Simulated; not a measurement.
**(CdS)2(ZnSe)2 [0001] superlattice, started as wurtzite: from the cell to its phonons**

Task: relax (CdS)2(ZnSe)2 [0001] superlattice, started as wurtzite, then find its harmonic phonons.

Calculated with an electronic-structure code; DFT PBEsol, scalar-relativistic, plane waves, PAW.

Report form: the programs' logs are mostly left out.

The structure was built from a prototype and need not be the compound's stable phase.

### 1. Starting point

The structure is trigonal, space group P3m1 (No. 156). Conventional cell: a = 4.070 Å, b = 4.070 Å, c = 13.270 Å, α = 90.00°, β = 90.00°, γ = 120.00°. Nearest to Cd lie 1 S at 2.49 Å and 3 Se at 2.49 Å. Nearest to Cd lie 4 S at 2.49 Å. Nearest to S lie 4 Cd at 2.49 Å. Nearest to S lie 1 Cd at 2.49 Å and 3 Zn at 2.49 Å. Nearest to Se lie 4 Zn at 2.49 Å. Nearest to Se lie 1 Zn at 2.49 Å and 3 Cd at 2.49 Å. Farther neighbours and most contacts between anions are not listed.

### 2. Coarse relaxation

The start is far from rest, so a relaxation with loose tolerances brings it close first.

File input.yaml:

```yaml
crystal:
  lattice:
    - [4.07, 0.0, 0.0]
    - [-2.035, 3.52472, 0.0]
    - [0.0, 0.0, 13.27]
  atoms:
    - { symbol: Cd, position: [0.333333, 0.666667, 0.0] }
    - { symbol: Cd, position: [0.666667, 0.333333, 0.25] }
    - { symbol: S, position: [0.333333, 0.666667, 0.1875] }
    - { symbol: S, position: [0.666667, 0.333333, 0.4375] }
    - { symbol: Se, position: [0.333333, 0.666667, 0.6875] }
    - { symbol: Se, position: [0.666667, 0.333333, 0.9375] }
    - { symbol: Zn, position: [0.333333, 0.666667, 0.5] }
    - { symbol: Zn, position: [0.666667, 0.333333, 0.75] }
kpoints:
  mp_grid: { grid: [6, 6, 2] }
hamiltonian:
  xc: pbesol
scf:
  occupations: { method: gaussian, width: 0.1 }
output:
  forces: true
  stress: true
  eigenvalues: true
relax:
  adjacent_minimum: "off"
  f_tol: 0.05
  max_steps: 80
  cell: { stress_tol: 0.5 }
```

On the command line:

```sh
$ dft run input.yaml --threads 4 --pin off --max-ram 14336MiB --backend cpu --events-out ev --progress --plain --runs-dir out
```

Run time: 9.3 s. Hardware: 4 threads of AMD EPYC 9R14 (Zen 4), shared host; peak memory 0.76 GiB.

The steps of the relaxation:

```
step  energy less that of the first step (eV)  largest force component (eV/Å)  pressure (GPa)  volume (Å³)
   1                                   0.0000                          1.2369            0.14       190.37
   2                                  -0.2261                          0.1280           -0.80       190.75
   3                                  -0.2417                          0.0490           -0.19       188.59
  4*                                  -0.2413                          0.0490           -0.19       188.59
```

Relaxation steps marked * repeat the geometry before them on a plane-wave basis chosen anew for their cell, so energy and pressure can jump there.

Forces are held to the 6 operations that the run works with; a distortion that breaks them can't arise in this run.

```
conventional cell, symmetrised  before   after  change
                         a (Å)   4.070   4.040  -0.7 %
                         b (Å)   4.070   4.040  -0.7 %
                         c (Å)  13.270  13.341  +0.5 %
              volume (Å³/atom)   23.80   23.57  -0.9 %
```

The atoms that moved most (Å, as changes of fractional coordinates times the final cell):

```csv
atom,dx,dy,dz,length
Se6,0.000,0.000,-0.201,0.201
S4,0.000,0.000,0.169,0.169
Cd2,0.000,0.000,0.145,0.145
Zn8,0.000,0.000,-0.137,0.137
Se5,0.000,0.000,-0.080,0.080
S3,0.000,0.000,0.068,0.068
Cd1,0.000,0.000,0.060,0.060
Zn7,0.000,0.000,-0.024,0.024
```

Numbers from this step:

```
pressure           : -0.1887 GPa
volume per atom    : 23.57 Å³
gap on the k-mesh  : 0.6948 eV
direct gap on mesh : 0.6948 eV
```

In this step the volume went from 23.80 to 23.57 Å³/atom.

### 3. Relaxation

Harmonic phonons are second derivatives at a point where the forces vanish, and they are wanted at zero stress, so atoms and cell are relaxed first.

File input.yaml:

```yaml
crystal:
  lattice:
    - [4.0401044511, 0.0, 0.0]
    - [-2.0200522255, 3.4988330886, 0.0]
    - [0.0, 0.0, 13.3412079854]
  atoms:
    - { symbol: Cd, position: [0.3333333333, 0.6666666667, 0.0044756452] }
    - { symbol: Cd, position: [0.6666666667, 0.3333333333, 0.2608464917] }
    - { symbol: S, position: [0.3333333333, 0.6666666667, 0.1925894619] }
    - { symbol: S, position: [0.6666666667, 0.3333333333, 0.4501617979] }
    - { symbol: Se, position: [0.3333333333, 0.6666666667, 0.6815261937] }
    - { symbol: Se, position: [0.6666666667, 0.3333333333, 0.9224255451] }
    - { symbol: Zn, position: [0.3333333333, 0.6666666667, 0.4982328803] }
    - { symbol: Zn, position: [0.6666666667, 0.3333333333, 0.7397419842] }
kpoints:
  mp_grid: { grid: [6, 6, 2] }
hamiltonian:
  xc: pbesol
scf:
  occupations: { method: gaussian, width: 0.02 }
output:
  forces: true
  stress: true
  eigenvalues: true
relax:
  adjacent_minimum: "off"
  f_tol: 0.005
  max_steps: 80
  cell: { stress_tol: 0.05 }
```

Run time: 11 s. Hardware: 4 threads; peak memory 0.77 GiB; 39 s of CPU time.

Relaxation path:

```csv
step,energy less that of the first step (eV),largest force component (eV/Å),pressure (GPa),volume (Å³)
1,0.0000,0.0490,-0.19,188.59
2,-0.0013,0.0306,-0.01,188.04
3,-0.0014,0.0051,0.00,187.96
4,-0.0014,0.0015,0.00,187.96
5*,-0.0013,0.0015,0.00,187.96
```

Relaxation steps marked * repeat the geometry before them on a plane-wave basis chosen anew for their cell, so energy and pressure can jump there.

Forces are held to the 6 operations that the run works with; a distortion that breaks them can't arise in this run.

```
conventional cell, symmetrised  before   after  change
                         a (Å)   4.040   4.029  -0.3 %
                         b (Å)   4.040   4.029  -0.3 %
                         c (Å)  13.341  13.367  +0.2 %
              volume (Å³/atom)   23.57   23.49  -0.3 %
```

The relaxed structure:

```cif
data_structure
_symmetry_space_group_name_H-M 'P 1'
_symmetry_Int_Tables_number 1
_cell_length_a 4.0294
_cell_length_b 4.0294
_cell_length_c 13.3671
_cell_angle_alpha 90.000
_cell_angle_beta 90.000
_cell_angle_gamma 120.000
_cell_volume 187.96
loop_
_atom_site_label
_atom_site_type_symbol
_atom_site_fract_x
_atom_site_fract_y
_atom_site_fract_z
_atom_site_occupancy
Cd1 Cd 0.33333 0.66667 0.00497 1
Cd2 Cd 0.66667 0.33333 0.26089 1
S3 S 0.33333 0.66667 0.19193 1
S4 S 0.66667 0.33333 0.44950 1
Se5 Se 0.33333 0.66667 0.68156 1
Se6 Se 0.66667 0.33333 0.92237 1
Zn7 Zn 0.33333 0.66667 0.49841 1
Zn8 Zn 0.66667 0.33333 0.74037 1
```

Numbers from this step:

- pressure: 0.001148 GPa
- gap on the k-mesh: 0.6800 eV
- volume per atom: 23.49 Å³
- direct gap on mesh: 0.6800 eV

In this step the volume went from 23.57 to 23.49 Å³/atom.

### 4. Tight relaxation

Phonons need a cell at rest on their own settings, so the relaxation is repeated with tight tolerances on forces and stress, using the mesh and the filling of the phonon run that follows.

File input.yaml:

```yaml
crystal:
  lattice:
    - [4.0294266182, 0.0, 0.0]
    - [-2.0147133091, 3.4895858141, 0.0]
    - [0.0, 0.0, 13.3670876117]
  atoms:
    - { symbol: Cd, position: [0.3333333333, 0.6666666667, 0.0049746742] }
    - { symbol: Cd, position: [0.6666666667, 0.3333333333, 0.2608876395] }
    - { symbol: S, position: [0.3333333333, 0.6666666667, 0.1919320843] }
    - { symbol: S, position: [0.6666666667, 0.3333333333, 0.449501141] }
    - { symbol: Se, position: [0.3333333333, 0.6666666667, 0.6815552274] }
    - { symbol: Se, position: [0.6666666667, 0.3333333333, 0.9223688589] }
    - { symbol: Zn, position: [0.3333333333, 0.6666666667, 0.4984095024] }
    - { symbol: Zn, position: [0.6666666667, 0.3333333333, 0.7403708722] }
kpoints:
  mp_grid: { grid: [6, 6, 2] }
hamiltonian:
  xc: pbesol
scf:
  occupations: { method: fixed }
output:
  forces: true
  stress: true
  eigenvalues: true
relax:
  adjacent_minimum: "off"
  f_tol: 0.001
  max_steps: 60
  cell: { stress_tol: 0.01 }
```

Run time: 6.7 s. Hardware: 4 threads; peak memory 0.75 GiB; 25 s of CPU time.

Little changed from the start: no atom moved by 0.005 Å and no cell edge by 0.1 %.

This step gave:

| Property | Result |
| --- | --- |
| pressure | 3.17e-4 GPa |
| gap on the k-mesh | 0.6802 eV |
| direct gap on mesh | 0.6802 eV |

The largest force component left is 0.66 meV/Å and the pressure is 0.000 GPa, within the tolerances set. The cell now holds 23.49 Å³/atom.

### 5. Zone-centre response

The zone centre is the only wavevector solved here; it holds the modes that light can see, as far as symmetry allows. The response to a homogeneous field gives the Born charges and the dielectric tensor, and its change with displacement the Raman tensors.

File input.yaml:

```yaml
crystal:
  lattice:
    - [4.0294736138, 0.0, 0.0]
    - [-2.0147368069, 3.4896265134, 0.0]
    - [0.0, 0.0, 13.3670113207]
  atoms:
    - { symbol: Cd, position: [0.3333333333, 0.6666666667, 0.0049716669] }
    - { symbol: Cd, position: [0.6666666667, 0.3333333333, 0.2608847083] }
    - { symbol: S, position: [0.3333333333, 0.6666666667, 0.1919289278] }
    - { symbol: S, position: [0.6666666667, 0.3333333333, 0.4494968152] }
    - { symbol: Se, position: [0.3333333333, 0.6666666667, 0.6815564663] }
    - { symbol: Se, position: [0.6666666667, 0.3333333333, 0.9223677975] }
    - { symbol: Zn, position: [0.3333333333, 0.6666666667, 0.4984155863] }
    - { symbol: Zn, position: [0.6666666667, 0.3333333333, 0.7403780315] }
kpoints:
  mp_grid: { grid: [6, 6, 2] }
hamiltonian:
  xc: pbesol
scf:
  occupations: { method: fixed }
output:
  eigenvalues: true
phonons:
  method: dfpt
  dielectric: true
  rigid_motions: translations
  raman: true
```

Elapsed: 7 min, on 4 threads; peak memory 8.9 GiB.

The run ended with an error after its SCF cycle had converged; no result of it is taken.

The program's message: “memory limit exceeded: the `dfpt response` phase needs 16.71 GiB against the run's memory maximum of 14.00 GiB; largest carriers: field second order 6.94 GiB, field directions in a basis 4.31 GiB, scf …”

### 6. Modes at Γ

The zone centre is the only wavevector solved here; it holds the modes that light can see, as far as symmetry allows. The response to a homogeneous field gives the Born charges and the dielectric tensor.

input.yaml, as its differences from that of step 5:

```diff
@@ -26,2 +26 @@
   rigid_motions: translations
-  raman: true
```

Run time: 6.2 min. Hardware: 4 threads; peak memory 8.9 GiB; 23 min of CPU time.

Numbers from this step:

| Quantity | Value |
| --- | --- |
| sum-rule residual before enforcement | 6.56e-5 eV/Å² |
| miss of the charge sum rule | 0.02694 e |
| estimated error of the dielectric tensor | 0.1138 |
| estimated error of the Born charges | 0.05147 e |
| point group | 3m |
| highest optical mode at the zone centre (no LO-TO term) | 302.8 cm⁻¹ |
| lowest optical zone-centre mode | 33.31 cm⁻¹ |
| mean high-frequency dielectric constant | 6.966 |
| largest Born charge (third of the trace) | -2.174 e |
| mean static dielectric constant | 10.23 |
| top of the zone-centre spectrum with the field | 305.5 cm⁻¹ |

Without the LO-TO term. Patterns of degenerate modes are one choice out of their space. The modes at Γ (shares of kinetic energy by element, %):

| mode | frequency (cm⁻¹) | symmetry | Cd % | S % | Se % | Zn % |
| --- | --- | --- | --- | --- | --- | --- |
| 1 | 0.0 | acoustic | 39 | 11 | 27 | 23 |
| 2 | 0.0 | acoustic | 39 | 11 | 27 | 23 |
| 3 | 0.0 | acoustic | 39 | 11 | 27 | 23 |
| 4 | 33.3 | E | 65 | 8 | 22 | 5 |
| 5 | 33.3 | E | 65 | 8 | 22 | 5 |
| 6 | 36.7 | E | 36 | 10 | 26 | 28 |
| 7 | 36.7 | E | 36 | 10 | 26 | 28 |
| 8 | 52.3 | E | 3 | 18 | 14 | 65 |
| 9 | 52.3 | E | 3 | 18 | 14 | 65 |
| 10 | 105.7 | A1 | 58 | 7 | 19 | 16 |
| 11 | 107.9 | A1 | 38 | 6 | 28 | 28 |
| 12 | 158.0 | A1 | 38 | 1 | 16 | 44 |
| 13 | 185.2 | E | 38 | 0 | 62 | 0 |
| 14 | 185.2 | E | 38 | 0 | 62 | 0 |
| 15 | 200.9 | E | 0 | 0 | 48 | 51 |
| 16 | 200.9 | E | 0 | 0 | 48 | 51 |
| 17 | 213.4 | A1 | 3 | 6 | 42 | 49 |
| 18 | 221.2 | E | 0 | 71 | 0 | 28 |
| 19 | 221.2 | E | 0 | 71 | 0 | 28 |
| 20 | 224.7 | A1 | 4 | 3 | 60 | 33 |
| 21 | 249.4 | E | 19 | 81 | 0 | 0 |
| 22 | 249.4 | E | 19 | 81 | 0 | 0 |
| 23 | 277.6 | A1 | 13 | 75 | 7 | 5 |
| 24 | 302.8 | A1 | 7 | 91 | 0 | 2 |

Displacements in mode 5 (33.3 cm⁻¹), the largest set to 1:
```
Cd1  0.00  1.00  0.00
Cd2  0.00 -0.85  0.00
S3   0.00 -0.76  0.00
S4   0.00 -0.45  0.00
Se5  0.00 -0.14  0.00
Se6  0.00  0.91  0.00
Zn7  0.00 -0.45  0.00
Zn8  0.00 -0.14  0.00
```

Displacements in mode 18 (221.2 cm⁻¹), the largest set to 1:
```
Cd1  0.00  0.00  0.00
Cd2  0.00 -0.04  0.00
S3   0.00  0.10  0.00
S4   0.00  1.00  0.00
Se5  0.00 -0.03  0.00
Se6  0.00  0.00  0.00
Zn7  0.00 -0.44  0.00
Zn8  0.00  0.02  0.00
```

Before it was imposed, the acoustic sum rule was missed by 6.6e-5 eV/Å² and the charge sum rule by 0.027 e. Small misses are needed for a sound result but don't prove that mesh and cutoff are converged. The lowest optical mode is real, 33.3 cm⁻¹.

The log warns of the k mesh: “the force constants stand on the 6×6×2 k-mesh, whose period is 8.81 times the interband length at k = (0.0000, 0.0000, 0.0000), direct gap 0.680 eV, under 14: take them and everything formed from them as unconverged”.

### 7. Isotope substitution, element Cd, natural mass 112.414 amu

An isotope changes the mass and not the force constants, so no new electronic calculation is needed; the shifts show which modes move this element.

The same force constants with the mass of Cd changed from 112.414 to 115.905 u (phonopy, no LO-TO term). Both lists are sorted by frequency; levels can cross, so a row need not hold one and the same mode. Modes under 3 cm⁻¹ are left out. Isotope shifts, by row:

| q | rank | natural mass (cm⁻¹) | changed mass (cm⁻¹) |
| --- | --- | --- | --- |
| 0 0 0 | 4 | 33.31 | 32.98 |
| 0 0 0 | 5 | 33.31 | 32.98 |
| 0 0 0 | 6 | 36.67 | 36.47 |
| 0 0 0 | 7 | 36.67 | 36.47 |
| 0 0 0 | 8 | 52.31 | 52.29 |
| 0 0 0 | 9 | 52.31 | 52.29 |
| 0 0 0 | 10 | 105.7 | 104.8 |
| 0 0 0 | 11 | 107.9 | 107.3 |
| 0 0 0 | 12 | 158 | 157.1 |
| 0 0 0 | 13 | 185.2 | 184.2 |
| 0 0 0 | 14 | 185.2 | 184.2 |
| 0 0 0 | 15 | 200.9 | 200.9 |
| 0 0 0 | 16 | 200.9 | 200.9 |
| 0 0 0 | 17 | 213.4 | 213.3 |
| 0 0 0 | 18 | 221.2 | 221.2 |
| 0 0 0 | 19 | 221.2 | 221.2 |
| 0 0 0 | 20 | 224.7 | 224.5 |
| 0 0 0 | 21 | 249.4 | 248.7 |
| 0 0 0 | 22 | 249.4 | 248.7 |
| 0 0 0 | 23 | 277.6 | 277.1 |
| 0 0 0 | 24 | 302.8 | 302.4 |

A mode of this element alone would shift by -1.52 %. The highest zone-centre frequency without the field goes from 302.8 to 302.4 cm⁻¹ (-0.1 %). The product of the frequency ratios over all optical modes at Γ is 0.929; the product rule, (m/m′)^(3k/2) (M′/M)^(3/2) with k = 2 such atoms and M the mass of the cell, gives 0.929.

### 8. Another isotope, element S, natural mass 32.06 amu

The same for S, from 32.06 to 33.97 u.

A mode of this element alone would shift by -2.85 %. The highest zone-centre frequency without the field goes from 302.8 to 295.0 cm⁻¹ (-2.6 %). The product of the frequency ratios over all optical modes at Γ is 0.850; the product rule, (m/m′)^(3k/2) (M′/M)^(3/2) with k = 2 such atoms and M the mass of the cell, gives 0.849.

### 9. Another isotope, element Se, natural mass 78.971 amu

The same for Se, from 78.97 to 81.92 u.

The same force constants with the mass of Se changed from 78.971 to 81.917 u (phonopy, no LO-TO term). Both lists are sorted by frequency; levels can cross, so a row need not hold one and the same mode. Modes under 3 cm⁻¹ are left out. Isotope shifts, by row:

```csv
q,rank,natural mass (cm⁻¹),changed mass (cm⁻¹)
0 0 0,4,33.31,33.17
0 0 0,5,33.31,33.17
0 0 0,6,36.67,36.5
0 0 0,7,36.67,36.5
0 0 0,8,52.31,52.18
0 0 0,9,52.31,52.18
0 0 0,10,105.7,105.3
0 0 0,11,107.9,107.3
0 0 0,12,158,157.6
0 0 0,13,185.2,183.1
0 0 0,14,185.2,183.1
0 0 0,15,200.9,199.2
0 0 0,16,200.9,199.2
0 0 0,17,213.4,211.8
0 0 0,18,221.2,221.2
0 0 0,19,221.2,221.2
0 0 0,20,224.7,222.3
0 0 0,21,249.4,249.4
0 0 0,22,249.4,249.4
0 0 0,23,277.6,277.3
0 0 0,24,302.8,302.8
```

A mode of this element alone would shift by -1.81 %. The highest zone-centre frequency without the field goes from 302.8 to 302.8 cm⁻¹ (+0.0 %). The product of the frequency ratios over all optical modes at Γ is 0.910; the product rule, (m/m′)^(3k/2) (M′/M)^(3/2) with k = 2 such atoms and M the mass of the cell, gives 0.910.

### 10. Another isotope, element Zn, natural mass 65.38 amu

The same for Zn, from 65.38 to 67.92 u.

The same force constants with the mass of Zn changed from 65.380 to 67.925 u (phonopy, no LO-TO term). Both lists are sorted by frequency; levels can cross, so a row need not hold one and the same mode. Modes under 3 cm⁻¹ are left out. Isotope shifts, by row:

```
    q  rank  natural mass (cm⁻¹)  changed mass (cm⁻¹)
0 0 0     4                33.31                33.28
0 0 0     5                33.31                33.28
0 0 0     6                36.67                36.47
0 0 0     7                36.67                36.47
0 0 0     8                52.31                51.67
0 0 0     9                52.31                51.67
0 0 0    10                105.7                105.4
0 0 0    11                107.9                107.3
0 0 0    12                  158                156.7
0 0 0    13                185.2                185.2
0 0 0    14                185.2                185.2
0 0 0    15                200.9                  199
0 0 0    16                200.9                  199
0 0 0    17                213.4                211.5
0 0 0    18                221.2                  220
0 0 0    19                221.2                  220
0 0 0    20                224.7                223.3
0 0 0    21                249.4                249.4
0 0 0    22                249.4                249.4
0 0 0    23                277.6                277.4
0 0 0    24                302.8                302.6
```

A mode of this element alone would shift by -1.89 %. The highest zone-centre frequency without the field goes from 302.8 to 302.6 cm⁻¹ (-0.0 %). The product of the frequency ratios over all optical modes at Γ is 0.904; the product rule, (m/m′)^(3k/2) (M′/M)^(3/2) with k = 2 such atoms and M the mass of the cell, gives 0.904.

### 11. Results

| Item | Value |
| --- | --- |
| space group after relaxation (within 0.01 Å) | P3m1 |
| volume per atom | 23.5 Å³ |
| gap on the k-mesh | 0.680 eV |
| highest optical mode at the zone centre (no LO-TO term) | 303 cm⁻¹ |
| top of the zone-centre spectrum with the field | 306 cm⁻¹ |
| lowest optical zone-centre mode | 33.3 cm⁻¹ |
| mean high-frequency dielectric constant | 6.97 |
| mean static dielectric constant | 10.2 |
| largest Born charge (third of the trace) | -2.17 e |
| imaginary modes at Γ (the only wavevector solved) | none |

The structure is stable against zone-centre distortions, since no mode there is imaginary; runs at other wavevectors are not part of this account. Without the field, the optical modes at Γ span 33 to 303 cm⁻¹. The dispersion is not part of this account. The highest mode in this list at Γ, 302.8 cm⁻¹, is mostly motion of S (91 % of the kinetic energy). With the macroscopic field of the longitudinal modes the top of the zone-centre spectrum lies at 306 cm⁻¹, against 303 cm⁻¹ without it. Lattice motion raises the mean dielectric constant from 6.966 to 10.23. The strongest infrared line is at 221 cm⁻¹. With the field response the log warns that the k mesh is coarse for the force constants too, so the frequencies may not be converged. In at least one run the field response is not settled by the k meshes in reach, so its dielectric tensor, Born charges and longitudinal modes are rough. The starting cell was built on a prototype and not taken from a measurement, so the phase need not exist. These are harmonic frequencies at zero temperature: anharmonic shifts, linewidths and thermal expansion are left out.

[Logs are printed without paths, hosts, clocks, repeated set-up lines and the standing remarks that a program may print on its own settings, such as how far it seeks lower states.]

[Hosts, paths, dates, database ids (printed as entryN), source tags and the programs' standing remarks are cut or masked in the printed files.]
